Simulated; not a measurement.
# GeSe2 monolayer (2H) under uniaxial strain along the armchair direction, normal to a, with the width clamped, part 3 of 3

Wanted: the shifts of the zone-centre modes of GeSe2 monolayer (2H) with strain.

DFT PBE, scalar-relativistic, plane waves, PAW; PAW set soft_1.

So far, highest optical mode at the zone centre (no LO-TO term) (cm⁻¹): step 4 (modes at rest) 181; step 6 (strain 5 %) 185.

**8. Modes of this member: uniaxial strain of -3 % along the armchair direction, normal to a, with the width clamped (continued)**

Patterns of degenerate modes are one choice out of their space. The modes at Γ (shares of kinetic energy by element, %) (negative means imaginary):

```
mode  frequency (cm⁻¹)  symmetry  Ge %  Se %
   1             -76.2        A2     0   100
   2             -72.1        B1     0   100
   3               0.0  acoustic    32    68
   4               0.0  acoustic    31    69
   5               0.0  acoustic    31    69
   6             132.9        B2    68    32
   7             140.0        A1    68    32
   8             164.3        B1    68    32
   9             172.2        A1     0   100
```

Displacements in mode 1 (-76.2 cm⁻¹), the largest set to 1:
```
Ge1  0.00  0.00  0.00
Se2  1.00  0.00  0.00
Se3 -1.00  0.00  0.00
```

Displacements in mode 6 (132.9 cm⁻¹), the largest set to 1:
```
Ge1  1.00  0.00  0.00
Se2 -0.46  0.00  0.00
Se3 -0.46  0.00  0.00
```

The lowest optical mode is imaginary, 76.2i cm⁻¹, so the energy falls along it, and the highest lies at 172.2 cm⁻¹.

Between step 4 and this run (strain -3 %) the value for the highest optical mode at the zone centre (no LO-TO term) moves from 181 cm⁻¹ to 172 cm⁻¹ (-5 %).

**9. All members side by side**

The members are set side by side, also those not shown above.

Energies are extrapolated to zero smearing, and E0 is that at rest; imaginary frequencies occur in the series; the cell is clamped and the atoms are relaxed; all runs use 15×15×1 k points and Methfessel-Paxton smearing of 0.2 eV. State of the crystal along the series:

```
strain (%)  E - E0 (meV/atom)
        -3              7.031
        -2              3.133
        -1             0.7925
         0                  0
         1             0.6905
         2              2.775
         3              6.171
         4              10.81
         5              16.61
```

Optical modes are counted from below at rest and tracked from member to member by their patterns, and modes that stay within 0.3 cm⁻¹ of each other stand once; labels, where given, are those at rest, then, where named, those of the strained cell; imaginary frequencies occur in the series; the cell is clamped and the atoms are relaxed; all runs use 15×15×1 k points and Methfessel-Paxton smearing of 0.2 eV. Optical modes along the series:

```
strain (%)  optical mode 1 E'' single part (cm⁻¹)  optical mode 2 E'' to A2 single part (cm⁻¹)  optical mode 3 E' to A1 single part (cm⁻¹)  optical mode 4 E' single part (cm⁻¹)  optical mode 5 A2'' (cm⁻¹)  optical mode 6 A1' to A1 (cm⁻¹)
        -3                                 -72.12                                        -76.2                                         140                                 132.9                       164.3                            172.2
        -2                                 -78.22                                       -80.75                                       138.3                                 133.2                       168.1                            176.8
        -1                                 -83.35                                       -84.56                                       135.5                                 132.8                       170.7                            179.3
         0                                  -87.9                                        -87.9                                       132.1                                 132.1                       172.1                            181.1
         1                                 -92.15                                       -90.96                                       128.1                                   131                       172.8                            182.7
         2                                 -96.25                                       -93.83                                       123.8                                 129.8                       172.8                            184.2
         3                                 -100.1                                       -96.75                                       119.3                                 128.4                       172.2                            185.4
         4                                 -103.7                                        -99.6                                       114.4                                   127                       171.1                            185.7
         5                                 -106.9                                       -102.3                                       109.2                                 125.7                       169.9                            184.6
```

Value and slope at zero strain of a cubic (a lower polynomial where under five rows exist) through the rows within 2 % of rest. Slopes at rest:

```
                               mode  frequency (cm⁻¹)  shift per percent of strain (cm⁻¹)
optical mode 3 E' to A1 single part             132.1                                -3.7
      optical mode 4 E' single part               132                               -0.88
                optical mode 5 A2''             172.1                                1.05
           optical mode 6 A1' to A1             181.2                                1.62
```

**10. What came out**

| Quantity | Value |
| --- | --- |
| members | 9 |
| highest optical mode at the zone centre (no LO-TO term), at rest | 181.1 cm⁻¹ |
| optical mode 3 E' to A1 single part, shift per percent | -3.70 cm⁻¹ |
| optical mode 4 E' single part, shift per percent | -0.88 cm⁻¹ |
| optical mode 5 A2'', shift per percent | 1.05 cm⁻¹ |
| optical mode 6 A1' to A1, shift per percent | 1.62 cm⁻¹ |

The strain lowers the symmetry: the level at 132.1 cm⁻¹ splits, into 109.2 and 125.7 cm⁻¹ at +5 %. Within 2 % of rest optical mode 4 E' single part, optical mode 5 A2'' and optical mode 6 A1' to A1 bend away from a straight line, so a single slope holds only near rest. The fastest shift in the table of slopes is -3.7 cm⁻¹ for each percent (optical mode 3 E' to A1 single part). The width is clamped, so the contraction across the strain that a free sheet shows is left out. A mode is imaginary at strain (%) -3, -2, -1, 0, 1, 2, 3, 4 and 5, where this structure is not a minimum. These are harmonic frequencies at zero temperature: anharmonic shifts, linewidths and thermal expansion are left out. With no gap, or one that is small against the smearing, the frequencies hang on the k mesh and the smearing, most of all near Kohn anomalies. A semilocal functional can close a gap that the real compound would have, so the metallic treatment may be an artefact of the level. The starting cell was built on a prototype and not taken from a measurement. Only the zone centre was solved, so an instability at another wavevector cannot show here.

Wall times in the study that this comes from, which may hold more runs than are used here (PBE, GeSe2, 3 atoms, k-mesh 15×15×1, cutoff 420 eV), all on 4 threads of Arm Neoverse V1, shared host:

| run | runs | wall time |
| --- | --- | --- |
| relaxation of atoms | 6 | 60 to 69 s each |
| DFPT phonons | 7 | 2.3 to 2.8 min each |

[Logs are printed without paths, hosts, clocks, repeated set-up lines and the standing remarks that a program may print on its own settings, such as how far it seeks lower states.]

[Hosts, paths, dates, database ids (printed as entryN), source tags and the programs' standing remarks are cut or masked in the printed files.]
